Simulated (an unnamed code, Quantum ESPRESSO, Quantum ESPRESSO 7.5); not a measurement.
## Evanescent states of PbF2, fluorite type, lattice constant set to 5.909 Å

How good a tunnel barrier is PbF2, fluorite type, lattice constant set to 5.909 Å?

Program: Quantum ESPRESSO 7.5. Level of theory: plane-wave DFT, LDA, GBRV ultrasoft pseudopotentials (cross-check by the unnamed code with PAW datasets). Results are calculated unless marked as measured.

Most raw output is cut from this account.

## (1) The starting structure

Symmetry: Fm-3m, No. 225, cubic system. Conventional cell: a = 5.909 Å, b = 5.909 Å, c = 5.909 Å, α = 90.00°, β = 90.00°, γ = 90.00°. Pb has 8 F at 2.56 Å nearest. Nearest to F lie 4 Pb at 2.56 Å. Farther neighbours and most contacts between anions are not listed.

## (2) Ground state

pwcond needs a cell whose third axis lies along the current and stands perpendicular to the other two.

File scf.in:

```
&control
  prefix = 'scf'
  outdir = './out'
  pseudo_dir = './pseudo'
  calculation = 'scf'
  tprnfor = .true.
/
&system
  ibrav = 0
  nat = 6
  ntyp = 2
  ecutwfc = 40
  ecutrho = 200
  occupations = 'fixed'
  nbnd = 32
/
&electrons
  conv_thr = 1e-09
  mixing_beta = 0.6
  electron_maxstep = 120
/
ATOMIC_SPECIES
  Pb  207.2000  pb_lda_v1.uspp.F.UPF
  F   18.9984  f_lda_v1.4.uspp.F.UPF
CELL_PARAMETERS angstrom
  4.17829397003131 0.00000000000000 0.00000000000000
  0.00000000000000 4.17829397003131 0.00000000000000
  0.00000000000000 0.00000000000000 5.90900000000000
ATOMIC_POSITIONS crystal
  Pb  0.000000000000 0.000000000000 0.000000000000
  F   0.500000000000 0.000000000000 0.250000000000
  F   0.000000000000 0.500000000000 0.250000000000
  Pb  0.500000000000 0.500000000000 0.500000000000
  F   0.500000000000 0.000000000000 0.750000000000
  F   0.000000000000 0.500000000000 0.750000000000
K_POINTS automatic
  6 6 6 0 0 0
```

Started as:

```
> OMP_NUM_THREADS=1 mpirun -n 2 pw.x -nk 2 -in scf.in > scf.out
```

This step gave:

```
free energy                          : -7111.3257 eV
valence top, on the run's zero       : 4.840 eV
conduction bottom, on the run's zero : 9.092 eV
gap by band count                    : 4.251 eV
```

The run needed 11 iterations to bring the estimated error under 1e-09 Ry.

## (3) Complex band structure

ikind = 0 solves one period of the crystal for all kz, real and complex, at each energy and k across. ewind and epsproj trim the two-dimensional plane-wave basis; nz1 sets the subslabs.

File cbs.in:

```
&inputcond
  outdir = './out'
  prefixl = 'scf'
  band_file = 'cbs'
  ikind = 0
  ewind = 4.0
  epsproj = 1e-05
  nz1 = 7
  energy0 = 9.9
  denergy = -0.3
/
4
  0.00000000 0.00000000 1.00000000
  0.50000000 0.00000000 1.00000000
  0.50000000 0.50000000 1.00000000
  0.25000000 0.00000000 1.00000000
41
```

Started as:

```
> OMP_NUM_THREADS=1 mpirun -n 2 pwcond.x -in cbs.in > cbs.out
```

This step gave:

| Item | Value |
| --- | --- |
| peak of the smallest κ at the zone centre | 0.642 Å⁻¹ |
| energy of the peak at the zone centre | 1.2 eV |
| peak of the smallest κ at (1/2, 0) | 0.765 Å⁻¹ |
| peak of the smallest κ at (1/2, 1/2) | 0.438 Å⁻¹ |
| peak of the smallest κ at (1/4, 0) | 0.702 Å⁻¹ |

K across = (0, 0) in the cell's reciprocal vectors; values within 0.0025 1/Å of each other count once, columns are sorted by size at each energy, a dash where no further value was kept. The Im kz of the slowest decaying states by energy, zero at the highest filled level of the SCF mesh:

| energy (eV) | decay 1 (Å⁻¹) | decay 2 (Å⁻¹) | decay 3 (Å⁻¹) |
| --- | --- | --- | --- |
| -2.10 | 0.119 | 0.172 | 0.705 |
| -1.80 | 0.623 | 1.28 | 1.30 |
| -1.50 | 0.179 | 0.301 | 0.622 |
| -1.20 | 0.376 | 0.62 | 0.643 |
| -0.90 | 0.48 | 0.667 | 0.772 |
| -0.60 | 0.552 | 0.688 | 0.871 |
| -0.30 | 0.606 | 0.705 | 0.943 |
| 0.00 | 0.213 | 0.649 | 0.72 |
| 0.30 | 0.356 | 0.684 | 0.731 |
| 0.60 | 0.459 | 0.713 | 0.74 |
| 0.90 | 0.566 | 0.727 | 0.737 |
| 1.20 | 0.642 | 0.749 | 0.757 |
| 1.50 | 0.633 | 0.75 | 0.774 |
| 1.80 | 0.618 | 0.749 | 0.789 |
| 2.10 | 0.599 | 0.746 | 0.801 |
| 2.40 | 0.576 | 0.741 | 0.812 |
| 2.70 | 0.548 | 0.733 | 0.82 |
| 3.00 | 0.515 | 0.724 | 0.827 |
| 3.30 | 0.475 | 0.712 | 0.833 |
| 3.60 | 0.426 | 0.697 | 0.837 |
| 4.20 | 0.233 | 0.659 | 0.842 |
| 4.50 | 0.375 | 0.634 | 0.842 |
| 4.80 | 0.407 | 0.605 | 0.842 |
| 5.10 | 0.419 | 0.57 | 0.841 |
| 5.40 | 0.421 | 0.527 | 0.838 |
| 5.70 | 0.417 | 0.474 | 0.835 |
| 6.00 | 0.403 | 0.408 | 0.831 |
| 6.30 | 0.3 | 0.395 | 0.826 |
| 6.60 | 0.051 | 0.378 | 0.82 |
| 6.90 | 0.129 | 0.356 | 0.814 |
| 7.20 | 0.172 | 0.329 | 0.806 |
| 7.50 | 0.196 | 0.297 | 0.798 |
| 8.10 | 0.205 | 0.216 | 0.371 |
| 8.40 | 0.126 | 0.216 | 0.52 |
| 8.70 | 0.211 | 0.638 | 0.754 |
| 9.00 | 0.199 | 0.741 | 0.749 |
| 9.30 | 0.181 | 0.726 | 0.88 |
| 9.60 | 0.15 | 0.711 | 0.965 |
| 9.90 | 0.694 | 0.917 | 1.04 |

K across = (0, 0) in the cell's reciprocal vectors. Table of Re kz of states that move upwards by energy, zero at the highest filled level of the SCF mesh:

| energy (eV) | channel 1 (Å⁻¹) | channel 2 (Å⁻¹) | channel 3 = channel 4 (Å⁻¹) |
| --- | --- | --- | --- |
| -2.10 | 0.512 | - | - |
| -1.50 | 0.336 | - | - |
| -0.90 | -0.498 | - | - |
| -0.30 | -0.205 | - | - |
| 0.00 | - | - | - |
| 0.30 | - | - | - |
| 0.90 | - | - | - |
| 1.20 | - | - | - |
| 1.80 | - | - | - |
| 2.40 | - | - | - |
| 3.00 | - | - | - |
| 3.60 | - | - | - |
| 4.20 | - | - | - |
| 4.80 | 0.512 | - | - |
| 5.40 | -0.375 | - | - |
| 6.00 | -0.230 | - | - |
| 6.60 | -0.0233 | - | - |
| 6.90 | 0.325 | 0.325 | - |
| 7.50 | -0.383 | -0.383 | - |
| 8.10 | - | - | - |
| 8.70 | 0.109 | - | - |
| 9.30 | 0.270 | - | - |
| 9.90 | 0.232 | 0.380 | - |

K across = (1/2, 0) in the cell's reciprocal vectors; values within 0.0025 1/Å of each other count once, columns are sorted by size at each energy, a dash where no further value was kept. Table of Im kz of the slowest decaying states by energy, zero at the highest filled level of the SCF mesh:

| energy (eV) | decay 1 (Å⁻¹) | decay 2 (Å⁻¹) | decay 3 (Å⁻¹) |
| --- | --- | --- | --- |
| -2.10 | 0.524 | 1.58 | 1.85 |
| -1.80 | 0.49 | 0.577 | 1.56 |
| -1.50 | 0.189 | 0.613 | 0.63 |
| -1.20 | 0.281 | 0.641 | 0.717 |
| -0.90 | 0.31 | 0.663 | 0.779 |
| -0.60 | 0.29 | 0.681 | 0.826 |
| -0.30 | 0.154 | 0.697 | 0.863 |
| 0.00 | 0.116 | 0.712 | 0.893 |
| 0.30 | 0.398 | 0.725 | 0.917 |
| 0.60 | 0.519 | 0.737 | 0.936 |
| 0.90 | 0.602 | 0.748 | 0.952 |
| 1.20 | 0.663 | 0.759 | 0.964 |
| 1.50 | 0.71 | 0.769 | 0.974 |
| 1.80 | 0.743 | 0.778 | 0.982 |
| 2.10 | 0.762 | 0.787 | 0.987 |
| 2.40 | 0.765 | 0.796 | 0.991 |
| 2.70 | 0.751 | 0.805 | 0.992 |
| 3.00 | 0.72 | 0.813 | 0.992 |
| 3.30 | 0.675 | 0.82 | 0.99 |
| 3.60 | 0.616 | 0.825 | 0.987 |
| 4.20 | 0.458 | 0.829 | 0.975 |
| 4.50 | 0.343 | 0.828 | 0.966 |
| 4.80 | 0.139 | 0.825 | 0.955 |
| 5.10 | 0.819 | 0.942 | 1.36 |
| 5.40 | 0.106 | 0.811 | 0.926 |
| 5.70 | 0.182 | 0.801 | 0.907 |
| 6.00 | 0.188 | 0.79 | 0.883 |
| 6.30 | 0.157 | 0.776 | 0.852 |
| 6.60 | 0.048 | 0.761 | 0.812 |
| 6.90 | 0.744 | 0.755 | 1.33 |
| 7.20 | 0.656 | 0.726 | 1.31 |
| 7.50 | 0.299 | 0.705 | 1.29 |
| 8.10 | 0.251 | 0.657 | 0.772 |
| 8.40 | 0.299 | 0.63 | 0.86 |
| 8.70 | 0.333 | 0.6 | 0.928 |
| 9.00 | 0.36 | 0.567 | 0.989 |
| 9.30 | 0.38 | 0.531 | 1.05 |
| 9.60 | 0.395 | 0.491 | 1.10 |
| 9.90 | 0.356 | 0.363 | 0.438 |

K across = (1/2, 1/2) in the cell's reciprocal vectors; values within 0.0025 1/Å of each other count once, columns are sorted by size at each energy, a dash where no further value was kept. Table of Im kz of the slowest decaying states by energy, zero at the highest filled level of the SCF mesh:

| energy (eV) | decay 1 (Å⁻¹) | decay 2 (Å⁻¹) | decay 3 (Å⁻¹) |
| --- | --- | --- | --- |
| -2.10 | 0.529 | 0.936 | 1.61 |
| -1.50 | 0.105 | 0.149 | 0.155 |
| -0.90 | 0.298 | 0.47 | 1.01 |
| -0.30 | 0.274 | 0.376 | 1.22 |
| 0.00 | 0.4 | 1.29 | 1.5 |
| 0.30 | 0.394 | 0.417 | 1.35 |
| 0.90 | 0.436 | 0.58 | 1.44 |
| 1.20 | 0.438 | 0.636 | 1.43 |
| 1.80 | 0.429 | 0.723 | 1.40 |
| 2.40 | 0.402 | 0.791 | 1.36 |
| 3.00 | 0.353 | 0.851 | 1.31 |
| 3.60 | 0.271 | 0.907 | 1.23 |
| 4.20 | 0.08 | 0.963 | 1.13 |
| 4.80 | 0.997 | 1.04 | 1.24 |
| 5.40 | 0.875 | 1.09 | 1.20 |
| 6.00 | 0.721 | 1.15 | 1.17 |
| 6.60 | 0.53 | 1.15 | 1.21 |
| 6.90 | 0.404 | 1.13 | 1.24 |
| 7.50 | 1.10 | 1.29 | 1.38 |
| 8.10 | 0.127 | 0.169 | 1.07 |
| 8.70 | 0.272 | 1.04 | 1.30 |
| 9.30 | 0.326 | 1.02 | 1.26 |
| 9.90 | 0.059 | 0.356 | 0.986 |

K across = (1/4, 0) in the cell's reciprocal vectors; values within 0.0025 1/Å of each other count once, columns are sorted by size at each energy, a dash where no further value was kept. Table of Im kz of the slowest decaying states by energy, zero at the highest filled level of the SCF mesh:

| energy (eV) | decay 1 (Å⁻¹) | decay 2 (Å⁻¹) | decay 3 (Å⁻¹) |
| --- | --- | --- | --- |
| -2.10 | 0.102 | 0.557 | 0.601 |
| -1.80 | 0.082 | 0.433 | 0.588 |
| -1.20 | 0.032 | 0.334 | 0.635 |
| -0.90 | 0.419 | 0.658 | 0.69 |
| -0.30 | 0.496 | 0.693 | 0.752 |
| 0.00 | 0.181 | 0.47 | 0.706 |
| 0.30 | 0.497 | 0.718 | 0.776 |
| 0.90 | 0.641 | 0.735 | 0.768 |
| 1.20 | 0.677 | 0.74 | 0.766 |
| 1.50 | 0.696 | 0.745 | 0.767 |
| 2.10 | 0.698 | 0.748 | 0.771 |
| 2.40 | 0.686 | 0.748 | 0.773 |
| 3.00 | 0.64 | 0.744 | 0.774 |
| 3.30 | 0.607 | 0.741 | 0.773 |
| 3.60 | 0.567 | 0.736 | 0.77 |
| 4.20 | 0.454 | 0.724 | 0.742 |
| 4.50 | 0.369 | 0.717 | 0.721 |
| 4.80 | 0.233 | 0.697 | 0.709 |
| 5.40 | 0.188 | 0.633 | 0.692 |
| 5.70 | 0.163 | 0.227 | 0.59 |
| 6.30 | 0.166 | 0.266 | 0.461 |
| 6.60 | 0.233 | 0.352 | 0.635 |
| 6.90 | 0.028 | 0.104 | 0.602 |
| 7.50 | 0.316 | 0.521 | 0.64 |
| 7.80 | 0.098 | 0.418 | 0.473 |
| 8.10 | 0.423 | 0.446 | 0.491 |
| 8.70 | 0.313 | 0.591 | 0.595 |
| 9.00 | 0.245 | 0.573 | 0.633 |
| 9.60 | 0.526 | 0.692 | 1.04 |
| 9.90 | 0.383 | 0.739 | 0.997 |

## (4) Complex bands with pwcond.x, with epsproj = 0.001

A sensitivity test on the input.

cbs.w.in, as its differences from the input of step 3:

```diff
@@ -3,6 +3,6 @@
   prefixl = 'scf'
-  band_file = 'cbs'
+  band_file = 'cbs.w'
   ikind = 0
   ewind = 4.0
-  epsproj = 1e-05
+  epsproj = 0.001
   nz1 = 7
```

Started as:

```
> OMP_NUM_THREADS=1 mpirun -n 2 pwcond.x -in cbs.w.in > cbs.w.out
```

The changed values were drawn from a wide range, not chosen for quality; the comparison shows what they did here together.

Beside the run it was changed from:

| quantity | this run | unchanged run | difference |
| --- | --- | --- | --- |
| peak of the smallest κ at the zone centre (Å⁻¹) | 0.642 | 0.642 | 0 |
| peak of the smallest κ at (1/2, 0) (Å⁻¹) | 0.765 | 0.765 | 0 |
| peak of the smallest κ at (1/2, 1/2) (Å⁻¹) | 0.437 | 0.438 | -0.0010 |

The physical values in this table move by up to 0.23 %.

## (5) Cross-check with the unnamed code

As a check, the same structure is run in the unnamed code.

Level of this step: plane-wave DFT, LDA, unnamed-code PAW (unnamed code).

File input.yaml:

```yaml
crystal:
  lattice:
    - [4.17829397, 0.0, 0.0]
    - [0.0, 4.17829397, 0.0]
    - [0.0, 0.0, 5.909]
  atoms:
    - { symbol: Pb, position: [0.0, 0.0, 0.0] }
    - { symbol: F, position: [0.5, 0.0, 0.25] }
    - { symbol: F, position: [0.0, 0.5, 0.25] }
    - { symbol: Pb, position: [0.5, 0.5, 0.5] }
    - { symbol: F, position: [0.5, 0.0, 0.75] }
    - { symbol: F, position: [0.0, 0.5, 0.75] }
kpoints:
  mp_grid: { grid: [6, 6, 6] }
hamiltonian:
  xc: lda
scf:
  occupations: { method: fixed }
  convergence: { dr2_threshold: 1.0e-09 }
output:
  transmission:
    leads: [[0, 0]]
    kpoints: [[0, 0], [0.5, 0], [0.5, 0.5], [0.25, 0]]
    e_range: [-2.1, 9.9]
    de: 0.3
```

Started as:

```
> dft run input.yaml --threads 2 --pin off --max-ram 4096MiB --backend cpu --events-out ev --progress --plain --runs-dir out
```

Elapsed: 15 s, on 2 threads; peak memory 0.58 GiB.

Numbers from this step:

| Item | Value |
| --- | --- |
| free energy | -26382.4678 eV |
| gap by band count | 4.262 eV |
| symmetry operations | 32 |
| slowest decay at the grid energy nearest mid-gap | 0.4197 Å⁻¹ |
| peak of the smallest κ at the zone centre | 0.6425 Å⁻¹ |
| peak of the smallest κ at (1/2, 0) | 0.7645 Å⁻¹ |
| peak of the smallest κ at (1/2, 1/2) | 0.4396 Å⁻¹ |
| peak of the smallest κ at (1/4, 0) | 0.7022 Å⁻¹ |
| valence top, on the run's zero | 4.688 eV |

K across = (0, 0) in the cell's reciprocal vectors; values within 0.0025 1/Å of each other count once, columns are sorted by size at each energy, a dash where no further value was kept. The Im kz of the slowest decaying states by energy, zero at the highest filled level of the SCF mesh:

| energy (eV) | decay 1 (Å⁻¹) | decay 2 (Å⁻¹) | decay 3 (Å⁻¹) |
| --- | --- | --- | --- |
| -2.10 | 0.111 | 0.167 | 0.702 |
| -1.50 | 0.191 | 0.320 | 0.623 |
| -0.90 | 0.483 | 0.668 | 0.777 |
| -0.30 | 0.608 | 0.707 | 0.946 |
| 0.00 | 0.213 | 0.651 | 0.721 |
| 0.30 | 0.356 | 0.685 | 0.732 |
| 0.90 | 0.566 | 0.727 | 0.738 |
| 1.20 | 0.643 | 0.750 | 0.759 |
| 1.80 | 0.618 | 0.751 | 0.790 |
| 2.40 | 0.576 | 0.742 | 0.813 |
| 3.00 | 0.516 | 0.725 | 0.829 |
| 3.60 | 0.427 | 0.698 | 0.838 |
| 4.20 | 0.240 | 0.660 | 0.843 |
| 4.80 | 0.405 | 0.606 | 0.843 |
| 5.40 | 0.420 | 0.529 | 0.840 |
| 6.00 | 0.405 | 0.833 | 1.06 |
| 6.60 | 0.0669 | 0.377 | 0.822 |
| 6.90 | 0.129 | 0.355 | 0.815 |
| 7.50 | 0.196 | 0.296 | 0.799 |
| 8.10 | 0.203 | 0.217 | 0.372 |
| 8.70 | 0.212 | 0.640 | 0.756 |
| 9.30 | 0.186 | 0.728 | 0.884 |
| 9.90 | 0.127 | 0.696 | 0.959 |

K across = (0, 0) in the cell's reciprocal vectors. The Re kz of states that move upwards by energy, zero at the highest filled level of the SCF mesh:

| energy (eV) | channel 1 (Å⁻¹) | channel 2 (Å⁻¹) | channel 3 = channel 4 (Å⁻¹) |
| --- | --- | --- | --- |
| -2.10 | 0.520 | - | - |
| -1.50 | 0.338 | - | - |
| -0.90 | -0.497 | - | - |
| -0.30 | -0.204 | - | - |
| 0.00 | - | - | - |
| 0.30 | - | - | - |
| 0.90 | - | - | - |
| 1.20 | - | - | - |
| 1.80 | - | - | - |
| 2.40 | - | - | - |
| 3.00 | - | - | - |
| 3.60 | - | - | - |
| 4.20 | - | - | - |
| 4.80 | 0.509 | - | - |
| 5.40 | -0.377 | - | - |
| 6.00 | -0.231 | - | - |
| 6.60 | -0.0304 | - | - |
| 6.90 | 0.323 | 0.323 | - |
| 7.50 | -0.384 | -0.384 | - |
| 8.10 | - | - | - |
| 8.70 | 0.111 | - | - |
| 9.30 | 0.271 | - | - |
| 9.90 | 0.378 | - | - |

K across = (1/2, 0) in the cell's reciprocal vectors; values within 0.0025 1/Å of each other count once, columns are sorted by size at each energy, a dash where no further value was kept. Im kz of the slowest decaying states against energy, zero at the highest filled level of the SCF mesh:

| energy (eV) | decay 1 (Å⁻¹) | decay 2 (Å⁻¹) | decay 3 (Å⁻¹) |
| --- | --- | --- | --- |
| -2.10 | 0.526 | - | - |
| -1.50 | 0.195 | 0.615 | 0.634 |
| -0.90 | 0.312 | 0.665 | 0.781 |
| -0.30 | 0.152 | 0.699 | 0.865 |
| 0.00 | 0.125 | 0.714 | 0.894 |
| 0.30 | 0.401 | 0.727 | 0.918 |
| 0.90 | 0.603 | 0.750 | 0.953 |
| 1.20 | 0.664 | 0.761 | 0.966 |
| 1.80 | 0.743 | 0.780 | 0.983 |
| 2.40 | 0.764 | 0.798 | 0.992 |
| 3.00 | 0.719 | 0.815 | 0.993 |
| 3.60 | 0.615 | 0.827 | 0.988 |
| 4.20 | 0.457 | 0.831 | 0.976 |
| 4.80 | 0.140 | 0.826 | 0.956 |
| 5.40 | 0.104 | 0.812 | 0.927 |
| 6.00 | 0.188 | 0.791 | 0.884 |
| 6.60 | 0.0515 | 0.762 | 0.815 |
| 6.90 | 0.745 | 0.757 | 1.33 |
| 7.50 | 0.320 | 0.706 | 1.29 |
| 8.10 | 0.250 | 0.658 | 0.772 |
| 8.70 | 0.334 | 0.601 | 0.930 |
| 9.30 | 0.381 | 0.532 | 1.05 |
| 9.90 | 0.409 | 0.447 | 1.14 |

K across = (1/2, 1/2) in the cell's reciprocal vectors; values within 0.0025 1/Å of each other count once, columns are sorted by size at each energy, a dash where no further value was kept. Table of Im kz of the slowest decaying states by energy, zero at the highest filled level of the SCF mesh:

| energy (eV) | decay 1 (Å⁻¹) | decay 2 (Å⁻¹) | decay 3 (Å⁻¹) |
| --- | --- | --- | --- |
| -2.10 | 0.530 | 0.932 | - |
| -1.80 | 0.531 | 0.627 | - |
| -1.50 | 0.114 | 0.244 | 0.524 |
| -1.20 | 0.235 | 0.505 | 0.823 |
| -0.90 | 0.301 | 0.470 | 1.02 |
| -0.60 | 0.346 | 0.410 | 1.14 |
| -0.30 | 0.275 | 0.378 | 1.23 |
| 0.00 | 0.0223 | 0.402 | 1.29 |
| 0.30 | 0.396 | 0.419 | 1.35 |
| 0.60 | 0.431 | 0.508 | 1.40 |
| 0.90 | 0.438 | 0.582 | 1.44 |
| 1.20 | 0.440 | 0.638 | 1.43 |
| 1.50 | 0.437 | 0.684 | 1.42 |
| 1.80 | 0.431 | 0.724 | 1.40 |
| 2.10 | 0.420 | 0.760 | 1.38 |
| 2.40 | 0.404 | 0.793 | 1.37 |
| 2.70 | 0.383 | 0.823 | 1.35 |
| 3.00 | 0.355 | 0.853 | 1.31 |
| 3.30 | 0.320 | 0.881 | 1.27 |
| 3.60 | 0.273 | 0.910 | 1.22 |
| 4.20 | 0.0880 | 0.966 | 1.12 |
| 4.50 | 0.993 | 1.07 | 1.25 |
| 4.80 | 0.996 | 1.04 | 1.24 |
| 5.10 | 0.941 | 1.06 | 1.22 |
| 5.40 | 0.873 | 1.09 | 1.20 |
| 5.70 | 0.799 | 1.12 | 1.19 |
| 6.00 | 0.718 | 1.15 | 1.17 |
| 6.30 | 0.629 | 1.16 | 1.18 |
| 6.60 | 0.527 | 1.15 | 1.21 |
| 6.90 | 0.401 | 1.13 | 1.24 |
| 7.20 | 0.210 | 1.12 | 1.26 |
| 7.50 | 1.10 | 1.29 | 1.38 |
| 8.10 | 0.125 | 0.169 | 1.07 |
| 8.40 | 0.0982 | 0.231 | 1.06 |
| 8.70 | 0.273 | 1.04 | 1.30 |
| 9.00 | 0.304 | 1.03 | 1.28 |
| 9.30 | 0.327 | 1.02 | 1.26 |
| 9.60 | 0.344 | 1.00 | 1.23 |
| 9.90 | 0.0569 | 0.357 | 0.985 |

K across = (1/4, 0) in the cell's reciprocal vectors; values within 0.0025 1/Å of each other count once, columns are sorted by size at each energy, a dash where no further value was kept. Table of Im kz of the slowest decaying states by energy, zero at the highest filled level of the SCF mesh:

| energy (eV) | decay 1 (Å⁻¹) | decay 2 (Å⁻¹) | decay 3 (Å⁻¹) |
| --- | --- | --- | --- |
| -2.10 | 0.127 | 0.559 | 0.600 |
| -1.80 | 0.0904 | 0.438 | 0.590 |
| -1.20 | 0.0197 | 0.339 | 0.639 |
| -0.90 | 0.422 | 0.660 | 0.693 |
| -0.30 | 0.498 | 0.694 | 0.754 |
| 0.00 | 0.182 | 0.474 | 0.708 |
| 0.30 | 0.498 | 0.719 | 0.778 |
| 0.90 | 0.642 | 0.736 | 0.770 |
| 1.20 | 0.677 | 0.742 | 0.768 |
| 1.50 | 0.696 | 0.746 | 0.768 |
| 2.10 | 0.698 | 0.750 | 0.773 |
| 2.40 | 0.686 | 0.750 | 0.774 |
| 3.00 | 0.640 | 0.746 | 0.775 |
| 3.30 | 0.607 | 0.743 | 0.774 |
| 3.60 | 0.567 | 0.738 | 0.772 |
| 4.20 | 0.454 | 0.726 | 0.743 |
| 4.50 | 0.370 | 0.719 | 0.723 |
| 4.80 | 0.235 | 0.698 | 0.712 |
| 5.40 | 0.185 | 0.635 | 0.695 |
| 5.70 | 0.160 | 0.225 | 0.592 |
| 6.30 | 0.165 | 0.265 | 0.464 |
| 6.60 | 0.233 | 0.355 | 0.636 |
| 6.90 | 0.0442 | 0.115 | 0.604 |
| 7.50 | 0.314 | 0.522 | 0.642 |
| 7.80 | 0.0910 | 0.417 | 0.474 |
| 8.10 | 0.424 | 0.446 | 0.490 |
| 8.70 | 0.313 | 0.594 | 0.786 |
| 9.00 | 0.245 | 0.575 | 0.633 |
| 9.60 | 0.531 | 0.691 | 1.04 |
| 9.90 | 0.503 | 0.712 | 1.09 |

## (6) A check by hand

T falls as exp(−2κd). With κ = 0.417 1/Å, 10 Å of barrier pass exp(−2 × 0.417 × 10) = 2.4e-4 of that channel, interfaces aside.

## (7) Outcome

- gap on the SCF mesh: 4.25 eV
- smallest κ at mid-gap among the four k points, at (1/2, 1/2): 0.417 Å⁻¹
- peak of the smallest κ in the stop band at the zone centre: 0.642 Å⁻¹
- peak of the smallest κ in the stop band at (1/2, 0): 0.765 Å⁻¹
- peak of the smallest κ in the stop band at (1/2, 1/2): 0.438 Å⁻¹
- peak of the smallest κ in the stop band at (1/4, 0): 0.702 Å⁻¹
- energy of the peak at the zone centre, over the highest filled level: 1.20 eV
- peak at the zone centre by the unnamed code: 0.643 Å⁻¹

What this shows: With a gap of 4.25 eV on the mesh, the smallest κ at mid-gap among the four k points, at (1/2, 1/2) is 0.417 Å⁻¹ (LDA, GBRV ultrasoft). For a barrier with the Fermi level at mid-gap the slowest state found, at (1/2, 1/2), loses a factor of ten in probability every 2.8 Å or so. Stop bands away from the zone centre are mostly wider than the gap, so their peaks can lie above the conduction bottom. The X valleys along [100] and [010] project onto (1/2, 1/2) in this cell. At the zone centre pwcond's peak is 0.642 and the unnamed code's 0.643 1/Å, 0 % apart. The cell is the a/√2 one, turned by 45°, with two primitive cells, so X along [001] folds onto kz = 0. A semilocal gap is too small, often by a third to a half and by more in narrow-gap crystals, so real barriers decay faster. Spin-orbit coupling is left out; depending on the atoms that carry the levels of interest, it can split and shift them by tenths of an eV to an eV or more.

[Logs are printed without paths, hosts, clocks, repeated set-up lines and the standing remarks that a program may print on its own settings, such as how far it seeks lower states.]

[Hosts, paths, dates, database ids (printed as entryN), source tags and the programs' standing remarks are cut or masked in the printed files.]

[Maps of the electrostatic potential energy from the unnamed code leave out the sawtooth potential of an applied field or a dipole correction, so their vacuum need not be flat; planar profiles and work functions include it.]
